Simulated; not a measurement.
# Stack of F-AlN-H chair under W2COS MXene, unshifted in a perpendicular field, part 2 of 2

What dipole does a perpendicular field induce in the stack of F-AlN-H chair under W2COS MXene, unshifted? A positive field points along +c.

Plane-wave DFT, PBE-D3(BJ), built-in PAW (the session's first sound run).

So far. Step 10 (Field on, atoms free, field -0.1 V/Å): The dipole is -0.253 e·Å, -0.0702 e·Å from its value without field.

## 11. Response, atoms relaxed

This step: plane-wave DFT, PBE-D3(BJ), built-in PAW; response to a field along the normal, atoms relaxed.

The same analysis on the two relaxed runs holds the ionic part too; their mesh is coarser, so small differences from the held value can come from that.

Numbers from this step:

```
equivalent conductor thickness p/(ε₀AE) : 15.27 Å
distance between the outer atoms        : 11.40 Å
```

Dipole of the cell against applied field:

| applied field (V/Å) | dipole of the cell (e·Å) |
| --- | --- |
| -0.1000 | -0.253 |
| 0.1000 | -0.107 |

Local field over the applied field, running mean. From the potentials at -0.1 and 0.1 V/Å; running mean over 2.5 Å. The local field over applied field by z:

| z (Å) | local field over applied field |
| --- | --- |
| 4.5 | 0.880 |
| 5.0 | 0.812 |
| 5.5 | 0.717 |
| 6.0 | 0.595 |
| 6.5 | 0.455 |
| 7.0 | 0.311 |
| 7.5 | 0.201 |
| 8.0 | 0.0547 |
| 8.5 | 0.109 |
| 9.0 | -0.0975 |
| 9.5 | -0.0961 |
| 10.0 | -0.137 |
| 10.5 | -0.0198 |
| 11.0 | -0.167 |
| 11.5 | -0.0759 |
| 12.0 | -0.0279 |
| 12.5 | -0.0216 |
| 13.0 | -0.124 |
| 13.5 | -0.167 |
| 14.0 | -0.0276 |
| 14.5 | -0.0365 |
| 15.0 | -0.0816 |
| 15.5 | -0.0793 |
| 16.0 | 0.109 |
| 16.5 | 0.0552 |
| 17.0 | 0.00566 |
| 17.5 | 0.0713 |
| 18.0 | 0.0718 |
| 18.5 | -0.0897 |
| 19.0 | -0.0474 |
| 19.5 | 0.151 |
| 20.0 | 0.155 |
| 20.5 | 0.321 |
| 21.0 | 0.554 |
| 21.5 | 0.708 |
| 22.0 | 0.712 |
| 22.5 | 0.907 |
| 23.0 | 0.976 |
| 23.5 | 0.994 |
| 24.0 | 0.999 |
| 24.5 | 1.000 |
| 25.0 | 1.00 |

Electrons, planar mean, per unit field. Induced electron density against z:

| z (Å) | induced electron density (e/Å³ per V/Å) |
| --- | --- |
| 4.5 | 5.4e-4 |
| 5.0 | 8.2e-4 |
| 5.5 | 0.00120 |
| 6.0 | 0.00160 |
| 6.5 | 0.00186 |
| 7.0 | 0.00188 |
| 7.5 | 0.00159 |
| 8.0 | 8.1e-4 |
| 8.5 | -0.00174 |
| 9.0 | -0.00565 |
| 9.5 | -0.0114 |
| 10.0 | -0.00560 |
| 10.5 | 0.0166 |
| 11.0 | 0.00452 |
| 11.5 | -0.00586 |
| 12.0 | -0.0260 |
| 12.5 | 0.0264 |
| 13.0 | 0.00983 |
| 13.5 | 0.00127 |
| 14.0 | 0.00102 |
| 14.5 | 0.00444 |
| 15.0 | 0.00381 |
| 15.5 | 0.00178 |
| 16.0 | -0.00131 |
| 16.5 | 0.0155 |
| 17.0 | 0.00335 |
| 17.5 | -0.0136 |
| 18.0 | -0.00361 |
| 18.5 | -0.00403 |
| 19.0 | -0.00160 |
| 19.5 | 0.00268 |
| 20.0 | 0.0236 |
| 20.5 | -0.0144 |
| 21.0 | -0.0221 |
| 21.5 | -0.00483 |
| 22.0 | -0.00117 |
| 22.5 | -3.1e-4 |
| 23.0 | -8.5e-5 |
| 23.5 | -2.0e-5 |
| 24.0 | -7.4e-6 |
| 24.5 | -2.7e-6 |

The induced dipole is that of a conductor 15.27 Å thick.

## 12. With spin-orbit coupling, k-mesh 12×12×1

This step: plane-wave DFT, PBE, fully relativistic PAW with spin-orbit coupling.

Heavy atoms split their bands by spin-orbit coupling, so this run uses fully relativistic files and two-component states.

input.yaml reads:

```yaml
crystal:
  lattice:
    - [3.1520731106, 0.0, 0.0]
    - [-1.5760365553, 2.7297753883, 0.0]
    - [0.0, 0.0, 29.3932236495]
  atoms:
    - { symbol: H, position: [0.6666666667, 0.3333333333, 0.3061930228] }
    - { symbol: "N", position: [0.6666666667, 0.3333333333, 0.3412137694] }
    - { symbol: Al, position: [0.3333333333, 0.6666666667, 0.3626517251] }
    - { symbol: F, position: [0.3333333333, 0.6666666667, 0.4187085413] }
    - { symbol: S, position: [0.3333333333, 0.6666666667, 0.5247905308] }
    - { symbol: W, position: [0.6666666667, 0.3333333333, 0.5809029103] }
    - { symbol: C, position: [0.0, 0.0, 0.6192500676] }
    - { symbol: W, position: [0.3333333333, 0.6666666667, 0.6557420566] }
    - { symbol: O, position: [0.6666666667, 0.3333333333, 0.6938069772] }
kpoints:
  mp_grid: { grid: [12, 12, 1] }
  band_path:
    path: [[0, 0, 0], [0.5, 0, 0], [0.33333333, 0.33333333, 0], [0, 0, 0]]
    npoints: 16
hamiltonian:
  xc: pbe
  pseudopotentials: { kind: paw_fr }
magnetization:
  noncollinear: true
  spin_orbit: true
scf:
  occupations: { method: fermi_dirac, width: 0.05 }
  convergence: { dr2_threshold: 1.0e-09 }
efield:
  axis: 3
  dipole_correction: true
  ramp_position: 0.97
  ramp_width: 0.06
  amplitude: 0
output:
  write_potential: true
  write_density: true
  volumetric_format: npy
```

On the command line:

```bash
$ dft run input.yaml --threads 4 --pin off --max-ram 6144MiB --backend cpu --events-out ev --progress --plain --runs-dir out
```

The job ended after 2.3 min (4 threads of Intel Xeon Platinum 8375C at 2.90GHz (Ice Lake), shared host; peak memory 2.3 GiB; 9 min of CPU time).

Numbers from this step:

```
energy at zero smearing        : -24288.8558 eV
work function, upper face      : 5.806 eV
work function, lower face      : 1.972 eV
dipole along the normal        : -0.1823 e·Å
step between the vacuum levels : 3.834 eV
```

Electronic bands along the path, in eV, zero at the Fermi level:

| point | band 57 | band 58 | band 59 | band 60 | band 61 | band 62 | band 63 | band 64 |
| --- | --- | --- | --- | --- | --- | --- | --- | --- |
| Γ | -1.30 | -1.30 | -1.14 | -1.14 | -1.01 | -1.01 | -0.20 | -0.20 |
| halfway | -2.63 | -2.61 | -0.62 | -0.60 | 0.15 | 0.18 | 0.87 | 0.92 |
| M | -2.37 | -2.37 | 0.44 | 0.44 | 0.64 | 0.64 | 1.46 | 1.46 |
| halfway | -1.77 | -1.73 | 0.01 | 0.16 | 0.27 | 0.43 | 1.35 | 1.56 |
| K | -0.86 | -0.81 | -0.61 | -0.57 | -0.31 | -0.23 | 1.31 | 1.65 |
| halfway | -1.83 | -1.77 | -1.33 | -1.27 | 0.73 | 0.78 | 1.24 | 1.33 |
| Γ | -1.30 | -1.30 | -1.14 | -1.14 | -1.01 | -1.01 | -0.20 | -0.20 |

The work function of the upper face is 5.81 eV.

## 13. With spin-orbit coupling, k-mesh 12×12×1, field 0.2 V/Å

The same in a field along the normal.

Changes to input.yaml since step 12:

```diff
@@ -17,5 +17,3 @@
   mp_grid: { grid: [12, 12, 1] }
-  band_path:
-    path: [[0, 0, 0], [0.5, 0, 0], [0.33333333, 0.33333333, 0], [0, 0, 0]]
-    npoints: 16
+  band_path: { path: [[0, 0, 0], [0.12, 0, 0]], npoints: 24 }
 hamiltonian:
@@ -34,3 +32,3 @@
   ramp_width: 0.06
-  amplitude: 0
+  amplitude: 0.2
 output:
```

Elapsed: 2.3 min, on 4 threads; peak memory 2.3 GiB; 9 min of CPU time.

Numbers from this step:

```
energy at zero smearing : -24288.8341 eV
dipole along the normal : -0.03485 e·Å
```

The dipole is -0.0349 e·Å.

## 14. Spin splitting near the zone centre

This step: plane-wave DFT, PBE, fully relativistic PAW with spin-orbit coupling; spin splitting near the zone centre.

Levels that meet at the zone centre are followed outwards; a split that grows in proportion to k gives the Rashba parameter as ΔE/2k.

This step gave:

| Quantity | Value |
| --- | --- |
| largest split over 2k that stays linear in k | 0.1303 eV Å |

Groups of levels that meet at the zone centre and whose split, tested at two k, grows in proportion to k or stays under 1 meV; groups that fail this test are left out. Spin splitting, by row:

| level at the first point (eV from the Fermi level) | states | split at k = 0.035 1/A (eV) | split over 2k (eV Å) |
| --- | --- | --- | --- |
| -0.2187 | 2 | 3.00e-4 | 0 |
| 0.5505 | 2 | 0.009 | 0.1303 |
| 0.6651 | 2 | 1.00e-4 | 0 |
| 1.183 | 2 | 1.00e-4 | 0 |
| 1.3 | 2 | 0.0067 | 0.09703 |
| 2.237 | 2 | 1.00e-4 | 0 |

## 15. Varying the input

This step: plane-wave DFT, PBE-D3(BJ), built-in PAW, but for the change named below.

A run with a changed input: it repeats the earlier run at 0.1 V/Å with hamiltonian.hubbard to sites: [species: W, l: d, u_eff: 3.0], double_counting: fll, hamiltonian.pseudopotentials to kind: nc, accuracy: standard and kpoints.mp_grid.shift to [0.5, 0.5, 0.0].

input.yaml, the sections that differ from step 13:

```yaml
kpoints:
  mp_grid: { grid: [18, 18, 1], shift: [0.5, 0.5, 0.0] }
  band_path:
    path: [[0, 0, 0], [0.5, 0, 0], [0.33333333, 0.33333333, 0], [0, 0, 0]]
    npoints: 16
hamiltonian:
  xc: pbe
  dispersion: d3bj
  hubbard: { sites: [{ species: W, l: d, u_eff: 3.0 }], double_counting: fll }
  pseudopotentials: { kind: nc, accuracy: standard }
scf:
  occupations: { method: fermi_dirac, width: 0.05 }
  convergence: { dr2_threshold: 1.0e-10 }
efield:
  axis: 3
  dipole_correction: true
  ramp_position: 0.97
  ramp_width: 0.06
  amplitude: 0.1
# crystal, output: as in step 13
# magnetization: removed
```

It took 6.5 min on 4 threads; peak memory 5.4 GiB; 25 min of CPU time.

This step gave:

```
energy at zero smearing : -6072.6823 eV
dipole along the normal : -0.1103 e·Å
```

Deep bands are left out, so band numbers here count from the lowest band kept and differ from the log's. The electronic bands at the labelled points (eV, zero at the Fermi level; # counts the bands kept):

| point | #13 | #14 | #15 | #16 | #17 | #18 | #19 | #20 |
| --- | --- | --- | --- | --- | --- | --- | --- | --- |
| Γ | -2.61 | -2.61 | -1.18 | -1.18 | -1.04 | -0.23 | 0.59 | 0.59 |
| halfway | -2.88 | -2.72 | -2.67 | -0.63 | 0.22 | 0.87 | 1.05 | 1.75 |
| M | -3.19 | -2.87 | -2.37 | 0.47 | 0.72 | 1.39 | 1.68 | 2.03 |
| halfway | -4.04 | -3.45 | -1.73 | 0.09 | 0.41 | 1.51 | 1.89 | 2.31 |
| K | -4.46 | -4.18 | -0.74 | -0.63 | -0.26 | 1.50 | 1.97 | 2.25 |
| halfway | -3.45 | -2.97 | -1.82 | -1.30 | 0.81 | 1.28 | 1.44 | 1.66 |
| Γ | -2.61 | -2.61 | -1.18 | -1.18 | -1.04 | -0.23 | 0.59 | 0.59 |

| quantity | this run | earlier run | difference |
| --- | --- | --- | --- |
| dipole along the normal (e·Å) | -0.1103 | -0.1095 | -8.6e-4 |

It moves by -0.000864 e·Å.

Of the bands kept, 3 cross the Fermi level on this path.

## 16. The same run with other settings

This step: plane-wave DFT, PBE-D3(BJ), built-in PAW.

An input spoilt on purpose, to show how the run answers: it repeats the earlier run at 0.1 V/Å with crystal.atoms[0].symbol from H to Xx, and scf.max_iter set to 75.

Changes to input.yaml since step 15:

```diff
@@ -6,3 +6,3 @@
   atoms:
-    - { symbol: H, position: [0.6666666667, 0.3333333333, 0.3061930228] }
+    - { symbol: Xx, position: [0.6666666667, 0.3333333333, 0.3061930228] }
     - { symbol: "N", position: [0.6666666667, 0.3333333333, 0.3412137694] }
@@ -16,3 +16,3 @@
 kpoints:
-  mp_grid: { grid: [18, 18, 1], shift: [0.5, 0.5, 0.0] }
+  mp_grid: { grid: [18, 18, 1] }
   band_path:
@@ -23,4 +23,2 @@
   dispersion: d3bj
-  hubbard: { sites: [{ species: W, l: d, u_eff: 3.0 }], double_counting: fll }
-  pseudopotentials: { kind: nc, accuracy: standard }
 scf:
@@ -28,2 +26,3 @@
   convergence: { dr2_threshold: 1.0e-10 }
+  max_iter: 75
 efield:
```

The job ended after 0.03 s (4 threads; peak memory 0.041 GiB).

The input was rejected at the start.

The program's message: “Error: YAML parse error: error: line 7 column 17: `Xx` is not an element symbol (H … Og, case-exact)”

The fault put into the input: an unknown element.

## 17. Summary of results

- gap without field: none
- work function, upper face: 5.78 eV
- step between the vacuum levels: 3.84 eV
- equivalent conductor thickness, atoms held: 15.2 Å
- equivalent conductor thickness, atoms relaxed: 15.3 Å
- largest split over 2k that stays linear in k at 0.2 V/Å: 0.130 eV Å

The induced dipole equals that of a perfect conductor 15.16 Å thick, while the outer atoms lie 11.39 Å apart. The two faces differ: the vacuum level above lies 3.84 eV higher than the one below. Letting the atoms follow the field adds 0.11 Å to the equivalent conductor thickness: the ionic part of the response. There is no gap over 0.03 eV, with or without the field. The main runs have no spin polarisation; a magnetic state could lie lower and would change these results. The field series itself is without spin-orbit coupling. In 4 runs of the series (0.5 V/Å, response and 0.2 V/Å) the program warns that electrons reach the sawtooth's ramp, which makes dipole and work function less sure. The MXene's terminations sit over the metal atoms of its far layer; the site over carbon or nitrogen, which some compounds prefer, was not run.

[Logs are printed without paths, hosts, clocks, repeated set-up lines and the standing remarks that a program may print on its own settings, such as how far it seeks lower states.]

[Hosts, paths, dates, database ids (printed as entryN), source tags and the programs' standing remarks are cut or masked in the printed files.]

[Maps of the electrostatic potential energy from the program leave out the sawtooth potential of an applied field or a dipole correction, so their vacuum need not be flat; planar profiles and work functions include it.]
